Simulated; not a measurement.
# The 1T-GeSe2 bilayer (AA) under a gate, part 2 of 2

How does the 1T-GeSe2 bilayer (AA) take up charge from its gate?

Plane-wave DFT, PBE-D3(BJ), built-in PAW.

So far. Step 8 (Gated layer, added electrons 15×10¹³ per cm²): Against the uncharged case this takes +12.48 V.

## (9) Gated layer, added electrons -15×10¹³ per cm²

The input, input.yaml:

```yaml
crystal:
  lattice:
    - [3.592771245, 0.0, 0.0]
    - [-1.7963856225, 3.1114311682, 0.0]
    - [0.0, 0.0, 47.2870926967]
  atoms:
    - { symbol: Se, position: [0.6666666667, 0.3333333333, 0.404973089] }
    - { symbol: Ge, position: [0.0, 0.0, 0.437087146] }
    - { symbol: Se, position: [0.3333333333, 0.6666666667, 0.4692454142] }
    - { symbol: Se, position: [0.6666666667, 0.3333333333, 0.5307545858] }
    - { symbol: Ge, position: [0.0, 0.0, 0.562912854] }
    - { symbol: Se, position: [0.3333333333, 0.6666666667, 0.595026911] }
  periodic: [true, true, false]
  symmetry: { detect: true }
total_charge: 0.16768
kpoints:
  mp_grid: { grid: [36, 36, 1] }
  band_path:
    path: [[0, 0, 0], [0.5, 0, 0], [0.33333333, 0.33333333, 0], [0, 0, 0]]
    npoints: 16
hamiltonian:
  xc: pbe
  dispersion: d3bj
scf:
  occupations: { method: fermi_dirac, width: 0.05 }
  convergence: { dr2_threshold: 1.0e-10 }
output:
  forces: true
  eigenvalues: true
  dos: { projected: true, e_range: [-3, 3], de: 0.01 }
  write_potential: true
  write_density: true
  volumetric_format: npy
  elf: true
external_charges:
  - { charge: 0, barrier: 10, axis: 3, height: 32.637, sigma: 0.25 }
  - { charge: -0.16768, axis: 3, height: 34.137, sigma: 0.5 }
```

Command:

```
> dft run input.yaml --threads 4 --pin off --max-ram 12288MiB --backend cpu --events-out ev --progress --plain --runs-dir out
```

Run time: 3.2 min. Hardware: 4 threads of Arm Neoverse V2, shared host; peak memory 2.6 GiB; 13 min of CPU time.

The density of states has structure finer than the step of the table below, so its rows give means over 0.1 eV, whole bins alone (the curve runs from -3 to 1.99 eV). Peaks (eV: height): -2.56: 7.05, -1.48: 9.49, -1.38: 8.09, -1.02: 8.26, -0.91: 11.2, -0.70: 10.7, 1.53: 5.29.

Table of density of states by energy, zero at the Fermi level; means over each step:

| energy (eV) | density of states (states/eV a cell) |
| --- | --- |
| -2.9 | 3.63 |
| -2.8 | 4.01 |
| -2.7 | 4.34 |
| -2.6 | 5.54 |
| -2.5 | 3.55 |
| -2.4 | 2.86 |
| -2.3 | 2.61 |
| -2.2 | 2.72 |
| -2.1 | 2.67 |
| -2.0 | 2.99 |
| -1.9 | 3.30 |
| -1.8 | 3.78 |
| -1.7 | 2.97 |
| -1.6 | 2.59 |
| -1.5 | 5.80 |
| -1.4 | 7.29 |
| -1.3 | 5.77 |
| -1.2 | 2.50 |
| -1.1 | 2.23 |
| -1.0 | 5.48 |
| -0.9 | 6.53 |
| -0.8 | 5.40 |
| -0.7 | 9.57 |
| -0.6 | 7.77 |
| -0.5 | 5.33 |
| -0.4 | 3.99 |
| -0.3 | 3.73 |
| -0.2 | 4.22 |
| -0.1 | 3.56 |
| 0.0 | 2.10 |
| 0.1 | 1.40 |
| 0.2 | 0.506 |
| 0.3 | 0.555 |
| 0.4 | 1.01 |
| 0.5 | 1.30 |
| 0.6 | 1.36 |
| 0.7 | 1.44 |
| 0.8 | 1.98 |
| 0.9 | 2.60 |
| 1.0 | 3.19 |
| 1.1 | 2.37 |
| 1.2 | 2.18 |
| 1.3 | 2.13 |
| 1.4 | 2.23 |
| 1.5 | 3.19 |
| 1.6 | 2.55 |
| 1.7 | 2.10 |
| 1.8 | 1.92 |
| 1.9 | 1.99 |

Against the uncharged case this takes -13.70 V.

## (10) The series together

This step: plane-wave DFT, PBE-D3(BJ), built-in PAW; charging by gates.

The potential behind each gate is read from every run and counted from the uncharged case.

Voltage on the gate against the layer's Fermi level, from the uncharged case. Gate voltage against added electrons:

| added electrons (10¹³ per cm²) | gate voltage (V) |
| --- | --- |
| -15.0 | -13.7 |
| -8.0 | -7.24 |
| -3.0 | -2.69 |
| 0.0 | 0 |
| 3.0 | 2.66 |
| 8.0 | 6.99 |
| 15.0 | 12.5 |

Charge step over voltage step between neighbouring densities. Total capacitance against added electrons:

| added electrons (10¹³ per cm²) | total capacitance (µF/cm²) |
| --- | --- |
| -11.50 | 1.74 |
| -5.50 | 1.76 |
| -1.50 | 1.78 |
| 1.50 | 1.81 |
| 5.50 | 1.85 |
| 11.50 | 2.04 |

Work function of the face away from the gate. Table of work function of the far face by added electrons:

| added electrons (1e13 /cm²) | work function of the far face (eV) |
| --- | --- |
| -15.0 | 5.56 |
| -8.0 | 5.55 |
| -3.0 | 5.55 |
| 0.0 | 5.55 |
| 3.0 | 5.54 |
| 8.0 | 5.53 |
| 15.0 | 5.50 |

By hand: 10¹³ electrons per cm² are 0.001 e/Å², which by Gauss's law end a field of 0.181 V/Å. At 15×10¹³ holes per cm² the field towards a gate is 2.714 V/Å, which over the 6 Å from the outer atoms would drop 16.29 V; the run needs 13.70 V.

## (11) Varying the input

This step: plane-wave DFT, PBE-D3(BJ), built-in PAW.

A run with a changed input: it repeats the earlier run at 3 × 10¹³ added electrons per cm² with basis.ecutwfc to 33.1 Ry and kpoints.mp_grid.grid from [36, 36, 1] to [54, 54, 1].

input.yaml, the sections that differ from step 9:

```yaml
total_charge: -0.033536
kpoints:
  mp_grid: { grid: [54, 54, 1] }
output:
  forces: true
  eigenvalues: true
  write_potential: true
  write_density: true
  volumetric_format: npy
external_charges:
  - { charge: 0, barrier: 10, axis: 3, height: 32.637, sigma: 0.25 }
  - { charge: 0.033536, axis: 3, height: 34.137, sigma: 0.5 }
basis:
  ecutwfc: "33.1 Ry"
# crystal, hamiltonian, scf: as in step 9
```

The job ended after 6.1 min (4 threads; peak memory 5.1 GiB; 24 min of CPU time).

Numbers from this step:

| Property | Result |
| --- | --- |
| energy at zero smearing | -30468.9550 eV |
| potential beyond the upper barrier and gate, less the barrier, from the Fermi level | 2.881 eV |

Force by atom:

| atom | x (eV/Å) | y (eV/Å) | z (eV/Å) | size |
| --- | --- | --- | --- | --- |
| Se1 | 0.0000 | 0.0000 | 0.0125 | 0.0125 |
| Ge2 | 0.0000 | 0.0000 | 0.0001 | 0.0001 |
| Se3 | 0.0000 | 0.0000 | -0.0118 | 0.0118 |
| Se4 | 0.0000 | 0.0000 | 0.0693 | 0.0693 |
| Ge5 | 0.0000 | 0.0000 | -0.0730 | 0.0730 |
| Se6 | 0.0000 | 0.0000 | 0.0113 | 0.0113 |

| quantity | this run | earlier run | difference |
| --- | --- | --- | --- |
| potential beyond the upper barrier and gate, less the barrier, from the Fermi level (eV) | 2.881 | 2.881 | -2.0e-4 |

Nothing in the table moves by 0.01 in its unit.

## (12) Results

```
gap with uncharged gates                       : none
gate voltage at 15×10¹³ holes per cm²          : -13.70 V
gate voltage at 15×10¹³ electrons per cm²      : +12.48 V
total capacitance near 11.5×10¹³ holes per cm² : 1.74 µF/cm²
```

**Reading.** Putting 15×10¹³ holes per cm² on the layer takes -13.70 V on the gate; how far the Fermi level moves against the bands is taken for single layers without spin and with an even electron count alone. Plates 6 Å apart would give 1.48 µF/cm² in vacuum; the computed total runs from 1.7 to 2.04 µF/cm². A value over that of the plates means that the screening charge has its centre outside the outer atoms; a low density of states works the other way. Few carriers sample few k-points, so the slopes at the lowest densities depend on the mesh and on the temperature. The gates are charged sheets behind model barriers, not atoms. Spin-orbit coupling is left out.

[Logs are printed without paths, hosts, clocks, repeated set-up lines and the standing remarks that a program may print on its own settings, such as how far it seeks lower states.]

[Hosts, paths, dates, database ids (printed as entryN), source tags and the programs' standing remarks are cut or masked in the printed files.]

[Maps of the electrostatic potential energy from the program leave out the sawtooth potential of an applied field or a dipole correction, so their vacuum need not be flat; planar profiles and work functions include it.]
